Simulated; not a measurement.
## Molecular dynamics of graphene/graphane periodic stack (74 atoms)

How do the atoms of graphene/graphane periodic stack (74 atoms) move, and what local order do they keep?

Main program and level: unnamed code; Kohn-Sham DFT, PBE+D4, PAW (set soft_2), plane waves.

Report form: the programs' logs are mostly left out.

### 1. The starting structure

The cell holds 74 atoms: 50 C and 24 H. Its edges and angles: a = 8.834 Å, b = 8.834 Å, c = 8.340 Å, α = 90.0°, β = 90.0°, γ = 120.0°. It derives from C and CH. 13 cells of graphene (a = 2.46 Å, strained -0.40 %) and 12 cells of graphane (a = 2.54 Å, +0.40 %) on one hexagonal cell, twist 16.10 deg; facing planes 2.82, 2.84 Å apart; periodic along z; displaced by a Gaussian of 0.01 Å. Regions: layer 1, 26 atoms (26 C); layer 2, 48 atoms (24 C and 24 H).

### 2. Dynamics started at 900 K

A Langevin thermostat couples each atom to a heat bath, at the price of damped dynamics. The time step is 0.5 fs, short enough for the stretching of bonds to hydrogen.

The input, input.yaml:

```yaml
crystal:
  lattice:
    - [8.8342, 0.0, 0.0]
    - [-4.4171, 7.65064, 0.0]
    - [0.0, 0.0, 8.34]
  atoms:
    - { symbol: C, position: [0.25515, 0.89513, 0.99996] }
    - { symbol: C, position: [0.20566, 0.71752, 0.99917] }
    - { symbol: C, position: [0.3337, 0.66723, 0.00064] }
    - { symbol: C, position: [0.28386, 0.48637, 0.001] }
    - { symbol: C, position: [0.56316, 0.9758, 0.99802] }
    - { symbol: C, position: [0.51312, 0.79449, 0.99837] }
    - { symbol: C, position: [0.17848, 0.12792, 0.00137] }
    - { symbol: C, position: [0.12961, 0.94937, 0.00081] }
[... 62 atom lines left out ...]
    - { symbol: C, position: [0.93393, 0.58817, 0.52751] }
    - { symbol: C, position: [0.93449, 0.42059, 0.47178] }
    - { symbol: H, position: [0.93558, 0.58758, 0.66032] }
    - { symbol: H, position: [0.93456, 0.42009, 0.33854] }
kpoints:
  mp_grid: { grid: [1, 1, 1] }
hamiltonian:
  xc: pbe
  dispersion: d4
scf:
  occupations: { method: gaussian, width: 0.05 }
output:
  forces: true
md:
  timestep: 0.5
  n_steps: 71
  ensemble: nvt_langevin
  temperature: 900
  initial_velocities: maxwell_boltzmann
  seed: 4050
```

The run is started by

```sh
> dft run input.yaml --threads 4 --pin off --max-ram 8192MiB --backend cpu --events-out ev --progress --plain --runs-dir out
```

Wall time 5.3 min (4 threads of Arm Neoverse V1, shared host); peak memory 0.65 GiB.

The program notes that it switched symmetry off.

Rows from the run:

```csv
time (fs),T (K),potential (meV/atom)
0.0,888,0.0
2.5,666,25.1
4.5,426,56.1
7.0,274,81.3
9.5,297,79.7
12.0,478,54.8
14.0,571,46.7
16.5,553,53.6
19.0,477,64.5
21.5,449,73.5
23.5,473,69.2
26.0,575,58.4
28.5,584,60.9
31.0,596,61.5
33.0,553,67.4
35.5,606,69.4
```

Mean square displacement from the first frame to the last: C 0.0098 Å², H 0.030 Å².

Mean square displacement against time lag:

```csv
time lag (fs),C (Å²),H (Å²)
0.50,2.8e-5,3.2e-4
1.00,1.1e-4,0.00125
1.50,2.5e-4,0.00277
2.50,6.7e-4,0.00734
3.00,9.4e-4,0.0103
4.00,0.00161,0.0171
4.50,0.00199,0.0209
5.50,0.00284,0.0287
6.00,0.00330,0.0327
7.00,0.00425,0.0405
7.50,0.00474,0.0443
8.50,0.00573,0.0517
9.00,0.00623,0.0552
9.50,0.00672,0.0587
10.50,0.00767,0.0653
11.00,0.00813,0.0684
12.00,0.00900,0.0744
12.50,0.00940,0.0772
13.50,0.0101,0.0823
14.00,0.0105,0.0845
15.00,0.0111,0.0881
15.50,0.0114,0.0894
16.50,0.0118,0.0908
17.00,0.0120,0.0909
18.00,0.0123,0.0899
```

The drift taken off is the plain mean over atoms, not the centre of mass, so with hydrogen in the cell the heavy atoms' values at short lags are too large.

Over the second half of 36 fs the temperature averages 535 K, rising from about 467 to 572 K (means over the first and last quarter of that half). From first frame to last H has the largest mean square displacement, 0.030 Å² at the end; the farthest move is 0.39 Å. The mean temperature of 535 K lies well off the 900 K of the input, so the thermostat hasn't yet brought the run to equilibrium. The run spans 0.04 ps, too short for its means to be equilibrium values.

### 3. Local order late in the run

The g(r) is a mean over the second half; what follows it is taken at the last frame.

Density 1.84 g/cm³, 7.617 Å³ an atom.

Mean of 13 frames. g(r), total and by pair (bins of 0.2 Å):

```csv
r (Å),total,C-C,C-H,H-H
1.00,0.54,0.00,1.24,0.00
1.20,1.03,0.00,2.37,0.00
1.40,1.83,4.02,0.00,0.00
1.60,1.00,2.18,0.00,0.00
1.80,0.01,0.01,0.00,0.00
2.00,0.38,0.00,0.85,0.10
2.20,0.92,0.00,1.88,0.94
2.40,1.51,2.42,0.24,2.92
2.60,1.63,1.90,0.99,3.18
2.80,1.54,0.90,2.23,1.43
3.00,1.08,0.68,1.24,2.13
3.20,0.61,0.03,1.11,1.03
3.40,0.54,0.00,1.24,0.00
3.60,0.42,0.18,0.75,0.07
3.80,0.85,1.21,0.57,0.49
4.00,0.88,0.85,0.91,0.90
4.20,1.27,1.22,1.39,1.01
4.40,1.35,1.40,1.25,1.54
4.60,1.10,0.91,1.15,1.76
4.80,0.92,1.18,0.54,1.41
5.00,1.16,1.64,0.69,1.02
5.20,1.21,1.49,1.00,0.83
5.40,0.96,1.03,1.06,0.27
5.60,0.95,0.94,1.13,0.19
5.80,0.84,0.84,0.81,1.00
6.00,0.90,0.85,0.93,1.00
6.20,0.88,1.00,0.84,0.52
6.40,1.07,1.35,0.83,0.91
```

Bonds by pair of elements; cutoffs follow the first minimum of g(r), held within bounds set by covalent radii, and pairs that aren't listed don't count as bonded:

```csv
pair A-B,cutoff (Å),bonds,mean length (Å),spread (Å),shortest (Å),B about A,A about B
C-C,1.98,75,1.48,0.075,1.33,3,3
C-H,1.39,24,1.10,0.036,1.03,0.48,1
```

How many atoms have how many bonded neighbours:

```csv
element,mean,1,3,4
C,3.48,0,26,24
H,1,24,0,0
```

Bond angles, per cent of each kind in bins of 5°:

```csv
angle (°),C-C-C,C-C-H
95–100,0.0,11.1
100–105,1.3,23.6
105–110,12.0,37.5
110–115,29.3,20.8
115–120,31.3,4.2
120–125,25.3,2.8
125–130,0.7,0.0
```

Bond angles (no mean is given where the spread exceeds 20°):

```csv
angle,count,mean (°),spread (°)
C-C-C,150,116,5.2
C-C-H,72,107,5.5
```

Bond length by coordination (bonds to H left out):

```csv
element,coordination,atoms,mean bond length (Å)
C,3,26,1.42
C,4,24,1.54
```

Rings of the network by King's shortest-path rule, up to 12 atoms, one path for each pair of neighbours; H, halogens, alkali and alkaline-earth atoms are left out, and the last column divides by all other atoms, bonded or not:

```csv
ring size (atoms),rings,per network atom
6,25,0.5
```

By these cutoffs 52 % of C atoms have 3 and all H atoms have 1 bonded neighbour. The C-C-C angle averages 116° with a spread of 5°. All rings counted have 6 atoms.

### 4. Single point at the last frame

The last frame is solved again with fuller output, to read the electronic structure of a thermally displaced geometry.

The input, input.yaml:

```yaml
crystal:
  lattice:
    - [8.8342, 0.0, 0.0]
    - [-4.4171, 7.65064, 0.0]
    - [0.0, 0.0, 8.34]
  atoms:
    - { symbol: C, position: [0.25745, 0.90241, 0.98931] }
    - { symbol: C, position: [0.20973, 0.72387, 0.9908] }
    - { symbol: C, position: [0.34284, 0.66881, 0.98837] }
    - { symbol: C, position: [0.28367, 0.4903, 0.99257] }
    [... 64 atom lines left out ...]
    - { symbol: H, position: [0.96176, 0.09589, 0.65216] }
    - { symbol: H, position: [0.93648, 0.9113, 0.34852] }
    - { symbol: C, position: [0.93123, 0.57698, 0.53056] }
    - { symbol: C, position: [0.92053, 0.40527, 0.47346] }
    - { symbol: H, position: [0.93032, 0.57344, 0.65467] }
    - { symbol: H, position: [0.92691, 0.41543, 0.34705] }
kpoints:
  mp_grid: { grid: [2, 2, 2] }
hamiltonian:
  xc: pbe
  dispersion: d4
scf:
  occupations: { method: gaussian, width: 0.05 }
output:
  forces: true
  stress: true
  populations: true
  dos:
    method: { smearing: { sigma: 0.15 } }
    de: 0.1
    projected:
      site_lists:
        C: [C]
        H: [H]
        layer_1: [0, 1, 2, 3, 4, 5, 6, 7, 8, 9, 10, 11, 12, 13, 14, 15, 16, 17, 18, 19, 20, 21, 22, 23, 24, 25]
        layer_2: [26, 27, 28, 29, 30, 31, 32, 33, 34, 35, 36, 37, 38, 39, 40, 41, 42, 43, 44, 45, 46, 47, 48, 49, 50, 51, 52, 53, 54, 55, 56, 57, 58, 59, 60, 61, 62, 63, 64, 65, 66, 67, 68, 69, 70, 71, 72, 73]
  eigenvalues: true
  write_density: true
  write_potential: true
  volumetric_format: npy
  elf: true
```

Elapsed: 44 s, on 4 threads; peak memory 2.5 GiB.

Numbers from this run:

```
free energy                : -12935.2623 eV
free energy per atom       : -174.8008 eV/atom
SCF cycles                 : 9
pressure                   : 1.16 GPa
r.m.s. force component     : 1.449 eV/Å
longest force              : 5.767 eV/Å
Fermi energy               : 5.431 eV
spilling of the projection : 0.00804
```

Neighbours are counted within 1.98 Å (C-C), 1.39 Å (C-H), the cutoffs taken from the dynamics.

Length of the force by element and coordination:

```csv
element,coordination,atoms,mean length of the force (eV/Å),spread,least,most
C,all,50,2.68,1.16,1.06,5.77
C,3,26,2.44,1.04,1.20,5.77
C,4,24,2.93,1.23,1.06,5.55
H,all,24,1.17,0.564,0.248,2.63
```

Löwdin charges by element and coordination (they lack the spilled electrons, 0.024 e an atom on average):

```csv
element,coordination,atoms,mean charge (e),spread,least,most
C,all,50,-0.0318,0.0717,-0.134,0.0433
C,3,26,0.0365,0.0033,0.0289,0.0433
C,4,24,-0.106,0.0124,-0.134,-0.0857
H,all,24,0.141,0.0164,0.105,0.172
```

By region:

```csv
region,atoms,mean length of the force (eV/Å)
layer 1,26,2.44
layer 2,48,2.05
```

States in the cell by windows of 1 eV, zero at the Fermi level; the larger projections on atomic orbitals stand beside the total:

```csv
from (eV),to (eV),total,C p,layer 2,layer 1,H s,C s
-14,-13,6.8,3.2,3.9,2.8,0.4,3.1
-13,-12,6.2,3.5,1.5,4.6,0.2,2.4
-12,-11,10.3,6.2,5.8,4.4,0.5,3.5
-11,-10,10.0,7.0,4.6,5.3,1.0,1.8
-10,-9,15.8,8.5,13.1,2.5,2.9,4.2
-9,-8,10.7,9.3,1.4,9.2,0.2,1.1
-8,-7,16.3,14.2,6.8,9.4,1.1,0.8
-7,-6,22.6,20.1,11.5,10.9,1.6,0.7
-6,-5,16.7,14.9,8.9,7.7,0.8,0.9
-5,-4,24.8,21.5,15.6,9.1,2.9,0.3
-4,-3,19.1,14.3,14.8,4.2,4.5,0.3
-3,-2,14.6,11.9,9.4,5.1,2.3,0.3
-2,-1,5.1,5.0,3.0,2.1,0.1,0.1
-1,0,0.8,0.8,0.8,0.0,0.0,0.0
0,1,3.5,3.4,0.0,3.4,0.0,0.0
1,2,4.0,3.8,0.0,3.8,0.0,0.0
2,3,3.1,2.8,0.1,2.8,0.1,0.0
3,4,6.9,5.1,1.0,5.0,0.8,0.1
4,5,6.2,2.0,3.1,1.0,1.6,0.5
```

Between -21 and -14 eV lie 44 more states.

The levels nearest the highest filled one (over half full), pooled over k-points and spins:

```csv
level less the highest filled one (eV),occupation
-0.714,2
-0.711,2
-0.184,2
-0.182,2
-2.0e-4,2
0,2
1.50,0
1.50,0
1.51,0
1.52,0
1.58,0
1.60,0
```

Planar average of the electrostatic potential energy along the normal, with the Fermi level as zero, after a running mean with a triangular window 4 Å wide at its base:

```csv
height (Å),potential energy (eV)
0.0,-9.61
0.3,-8.94
0.4,-8.27
0.7,-6.59
1.0,-4.76
1.1,-3.84
1.4,-2.08
1.7,-0.61
1.8,-0.09
2.1,0.31
2.4,-0.26
2.6,-1.54
2.8,-2.32
3.1,-3.91
3.3,-5.48
3.5,-6.23
3.8,-7.54
4.0,-8.31
4.2,-8.40
4.4,-7.96
4.7,-6.85
4.9,-6.14
5.1,-4.61
5.4,-3.03
5.6,-2.24
5.8,-0.82
6.1,0.03
6.4,-0.04
6.5,-0.43
6.8,-1.72
7.1,-3.41
7.2,-4.31
7.5,-6.14
7.8,-7.88
7.9,-8.62
8.2,-9.54
```

ELF in the ca plane at fractional y = 0.267, with atoms of C and H within 0.2 Å of it. It is the smooth field of the valence electrons, not physical close to the nuclei.

Values in units of 1e-1, 13 rows by 16 columns, each cell a mean:
```
1.0 0.6 0.2 0.1 0.5 0.7 0.5 0.8 0.9 0.4 0.2 0.2 0.1 0.2 0.6 1.0
4.4 3.8 1.8 0.2 0.2 0.4 1.0 3.3 4.2 2.7 3.1 2.9 0.4 0.6 2.9 4.5
2.8 6.1 4.2 0.5 0.1 0.3 1.9 5.8 3.8 6.7 9.6 9.5 2.9 1.2 5.3 4.7
7.2 6.2 2.7 0.3 2.1 3.0 3.4 7.2 6.1 6.9 9.2 9.0 2.4 1.4 5.7 7.5
6.8 5.5 1.7 1.5 8.8 9.7 7.8 4.9 6.6 3.2 1.6 1.3 0.3 2.3 6.2 6.8
8.6 7.0 2.5 1.2 8.2 9.5 7.4 4.5 6.2 2.6 0.5 0.3 0.2 2.1 6.6 8.5
7.0 6.5 3.0 0.3 1.4 2.4 2.0 3.0 2.9 1.2 0.7 0.5 0.2 1.2 4.7 6.7
5.7 6.8 4.1 0.4 0.1 0.2 0.4 1.3 1.5 0.8 0.6 0.3 0.1 1.4 5.4 6.5
3.2 5.9 3.9 0.4 0.2 0.4 2.1 5.6 4.9 6.2 7.8 6.2 0.8 1.3 5.1 4.9
4.1 3.2 1.3 0.1 0.1 0.4 3.1 5.8 3.3 8.1 9.9 9.4 2.1 0.3 1.8 3.5
2.9 2.0 0.6 0.2 3.1 5.1 5.8 7.9 7.9 4.7 4.8 3.8 0.5 0.4 1.7 2.8
8.3 6.3 2.0 1.1 8.5 9.9 8.5 2.7 5.3 3.2 0.4 0.2 0.1 1.9 6.1 8.3
6.6 4.7 1.4 0.7 6.8 8.8 6.2 4.4 5.2 2.1 0.5 0.3 0.1 1.2 4.3 6.5
```
Columns run along c (8.3 Å), rows up along a (8.8 Å). Atoms in or near the plane, at fractional coordinates: C at (0.01, 0.36), C at (0.01, 0.80), C at (0.51, 0.27), H at (0.65, 0.26), C at (0.47, 0.10), H at (0.34, 0.07), C at (0.53, 0.76), H at (0.66, 0.76), C at (0.46, 0.59), H at (0.32, 0.61).

Valence density in the ca plane at fractional y = 0.267, with atoms of C and H within 0.2 Å of it. It is the smooth field of the valence electrons, not physical close to the nuclei.

Ten even steps from '0' (0.0 e/Å³) to '9' (1.9 e/Å³), each cell a mean:
```
10000000000100000000001
10000000000000000000001
32000000001111000000012
75200000012453210000025
97200000013897541000137
96200000014898773000137
74100000014775431000136
63100001235752100000136
73100016778841000000137
94100016889951000000148
85100002346741000000137
74100000012321000000026
74100000000110000000025
96200000000000000000026
97200000001211000000137
97200000013553110000137
64100000015997631000025
22000000015898861000012
11000000014764320000001
21000000136752100000012
53100002468951000000024
84100015999962000000137
73100014656741000000136
31000001112321000000012
```
Columns run along c (8.3 Å), rows up along a (8.8 Å). Atoms in or near the plane, at fractional coordinates: C at (0.01, 0.36), C at (0.01, 0.80), C at (0.51, 0.27), H at (0.65, 0.26), C at (0.47, 0.10), H at (0.34, 0.07), C at (0.53, 0.76), H at (0.66, 0.76), C at (0.46, 0.59), H at (0.32, 0.61).

Mean Löwdin charges: C -0.03, H +0.14 e (they miss 0.80 % of the electrons, so they add up to more than the cell's charge). Charges this small depend on the projection, at times even in sign.

Local excerpt of 13 atoms (numbers count through the whole input) about C44, picked at random; x, y, z are measured from there.

```csv
atom,x,y,z,distance (Å),bonds,Löwdin charge (e),Fx,Fy,Fz (eV/Å)
C44,0.00,0.00,0.00,0.00,4,-0.13,0.54,2.04,4.82
H46,0.05,-0.02,-1.04,1.04,1,0.17,-0.31,-0.30,-2.03
C51,1.45,0.10,0.49,1.54,4,-0.10,1.50,-1.64,1.24
C43,-0.68,1.35,0.46,1.58,4,-0.11,-1.30,-0.38,-3.43
C39,-0.75,-1.27,0.57,1.58,4,-0.09,3.65,0.46,-1.39
H45,-0.63,1.47,1.54,2.22,1,0.16,-0.25,-0.22,0.35
H53,1.57,0.17,1.59,2.24,1,0.14,-0.78,-0.52,0.22
C28,-2.05,-1.18,-0.02,2.36,4,-0.09,-4.40,-2.16,-0.86
H41,-0.86,-1.49,1.67,2.39,1,0.15,0.66,0.86,-0.63
C40,0.07,-2.46,-0.06,2.46,4,-0.10,-2.40,-1.63,0.70
C52,2.17,-1.24,0.04,2.50,4,-0.12,2.22,2.67,2.03
H30,-1.95,-1.11,-1.14,2.52,1,0.14,-0.31,-0.44,0.63
H54,2.10,-1.09,-1.00,2.57,1,0.16,0.39,-0.46,-1.99
```

The column of bonds counts only the pairs C-C within 1.98 Å, C-H within 1.39 Å; other neighbours, such as metal atoms beside each other in a compound, aren't counted, and periodic images can show an atom twice.

### 5. With basis.ecutrho_ratio = 4

Changed here: basis.ecutrho_ratio = 4.

Edit input.yaml of step 4 so:

```diff
@@ -17,5 +17,5 @@
   stress: true
-  populations: true
+  populations: intrinsic
   dos:
-    method: { smearing: { sigma: 0.15 } }
+    method: { smearing: { sigma: 0.08 } }
     de: 0.1
@@ -28,5 +28,3 @@
   eigenvalues: true
-  write_density: true
-  write_potential: true
-  volumetric_format: npy
-  elf: true
+basis:
+  ecutrho_ratio: 4
```

Elapsed: 41 s, on 4 threads; peak memory 2.5 GiB.

Geometry and reference: those of the single point at the last frame.

Forces differ from those of the single point at the last frame by 0 meV/Å r.m.s., 0 % of their size. The change had no effect here: energy, forces and cycles are those of the reference.

### 6. Results

```
mean temperature, second half  : 535.3 K
temperature swing, second half : 55.59 K
free energy per atom           : -174.8008 eV/atom
density                        : 1.84 g/cm³
pressure                       : 1.16 GPa
r.m.s. force component         : 1.449 eV/Å
wall time of the 3 DFT runs    : 6.7 min
```

What this shows: Over the second half of 36 fs the temperature averages 535 K, rising from about 467 to 572 K (means over the first and last quarter of that half). The mean temperature of 535 K lies well off the 900 K of the input, so the thermostat hasn't yet brought the run to equilibrium. The run spans 0.04 ps, too short for its means to be equilibrium values. By these cutoffs 52 % of C atoms have 3 and all H atoms have 1 bonded neighbour. No gap is quoted: the bands of a honeycomb sheet meet or nearly meet at one point of the zone, so the spacing of levels depends on whether the mesh holds it and on how the neighbours disturb the sheet.

**Limits.** The dynamics ran on a 1×1×1 mesh and the single point on 2×2×2, so their forces and energies differ by that too. The pressure of a single frame lacks the kinetic term, about 0.97 GPa here.

[Logs are printed without paths, hosts, clocks, repeated set-up lines and the standing remarks that a program may print on its own settings, such as how far it seeks lower states.]

[Hosts, paths, dates, database ids (printed as entryN), source tags and the programs' standing remarks are cut or masked in the printed files.]
